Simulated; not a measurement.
# NaGeF3 (model cell, started as cubic perovskite with Ge in the octahedra), mode at q = (0, 0, -0.5) of 225.9i cm⁻¹, pattern of space group no. 51: energy from the parent against largest atomic shift, fitted and tested on a withheld row

System: NaGeF3 (model cell, started as cubic perovskite with Ge in the octahedra), mode at q = (0, 0, -0.5) of 225.9i cm⁻¹, pattern of space group no. 51, 2 Na, 2 Ge and 6 F in the cell. Cell as run: a = 4.341, b = 4.341, c = 8.681 Å, angles 90.0, 90.0, 90.0°, 10 atoms. From the study “NaGeF3 (model cell, started as cubic perovskite with Ge in the octahedra): following an unstable mode”.

Method: DFT PBEsol, scalar-relativistic, plane waves, PAW; PAW set soft_1. Settings shared by all rows: cutoff 420 eV. Each path keeps the symmetry of its pattern, so a lower phase may lie along a pattern not tried. The q mesh stands for a supercell only 8.7 Å across, so branches between the solved wavevectors are rough. The starting cell was built on a prototype and not taken from a measurement, so the phase need not exist.

Results; the value marked ? is withheld:

```
largest atomic shift (Å)  energy from the parent (meV/atom)
                       0                               0.00
                    0.04                                  ?
                    0.08                              -2.49
                    0.14                              -6.78
                    0.22                             -12.36
                    0.32                              -8.90
                    0.45                              48.04
```

Q: Choose a law, fit it, and give the withheld energy from the parent (largest atomic shift = 0.04 Å).

**Law.** Measured from the parent, where it is zero, the energy is expanded in even powers of the amplitude, as for a mode whose two signs are alike. In symbols, E = c2 u² + c4 u⁴ + c6 u⁶, with energy from the parent in meV/atom.

**Fit.** Least squares on 5 rows gives c2 = -404.146, c4 = 3028.54 and c6 = 685.22.

```
largest atomic shift (Å)  computed      fit  computed − fit
                    0.08     -2.49   -2.462          -0.028
                    0.14     -6.78   -6.753          -0.027
                    0.22    -12.36  -12.388           0.028
                    0.32     -8.90   -8.892          -0.008
                    0.45     48.04   48.039           0.001
```

The quadratic term is negative, so the parent is unstable along this mode; the fit's minimum lies at u = 0.255 Å, 13.3 meV/atom down.

**Prediction.** At largest atomic shift = 0.04 Å the law predicts -0.639 meV/atom. The computed value is -0.65 meV/atom, 0.011 below the prediction. The row lies between zero, where the law vanishes, and the first fitted row, so this is an interpolation. The miss is smaller than the rms residual of the fit, 0.022.

Measured cost of this study's runs, whether or not they are used above (PBEsol, NaGeF3, cutoff 420 eV), all on 8 threads of Arm Neoverse V1, shared host:

| run | atoms | k-mesh | q-mesh | runs | wall time |
| --- | --- | --- | --- | --- | --- |
| SCF | 5 | 4×4×4 | – | 1 | 1.1 s |
| cell relaxation | 5 | 6×6×6 | – | 4 | 3.4 to 11 s each |
| cell relaxation | 5 | 8×8×8 | – | 1 | 2.5 s |
| DFPT phonons | 5 | 8×8×8 | – | 1 | 46 s |
| cell relaxation | 5 | 12×12×12 | – | 4 | 4.1 s to 7.1 min each |
| DFPT phonons | 5 | 12×12×12 | – | 1 | 1.9 min |
| DFPT phonons | 5 | 12×12×12 | 2×2×2 | 1 | 3.2 min |
| SCF | 5 | 12×12×12 | – | 22 | 1.8 to 13 s each |
| cell relaxation | 5 | 6×6×4 | – | 1 | 15 s |
| DFPT phonons | 5 | 6×6×4 | – | 1 | 44 s |
| DFPT phonons | 5 | 6×6×6 | – | 2 | 47 to 78 s each |
| SCF | 10 | 6×6×4 | – | 15 | 3 to 11 s each |
| cell relaxation | 10 | 6×6×4 | – | 2 | 18 s to 1.7 min each |

[Logs are printed without paths, hosts, clocks, repeated set-up lines and the standing remarks that a program may print on its own settings, such as how far it seeks lower states.]

[Hosts, paths, dates, database ids (printed as entryN), source tags and the programs' standing remarks are cut or masked in the printed files.]
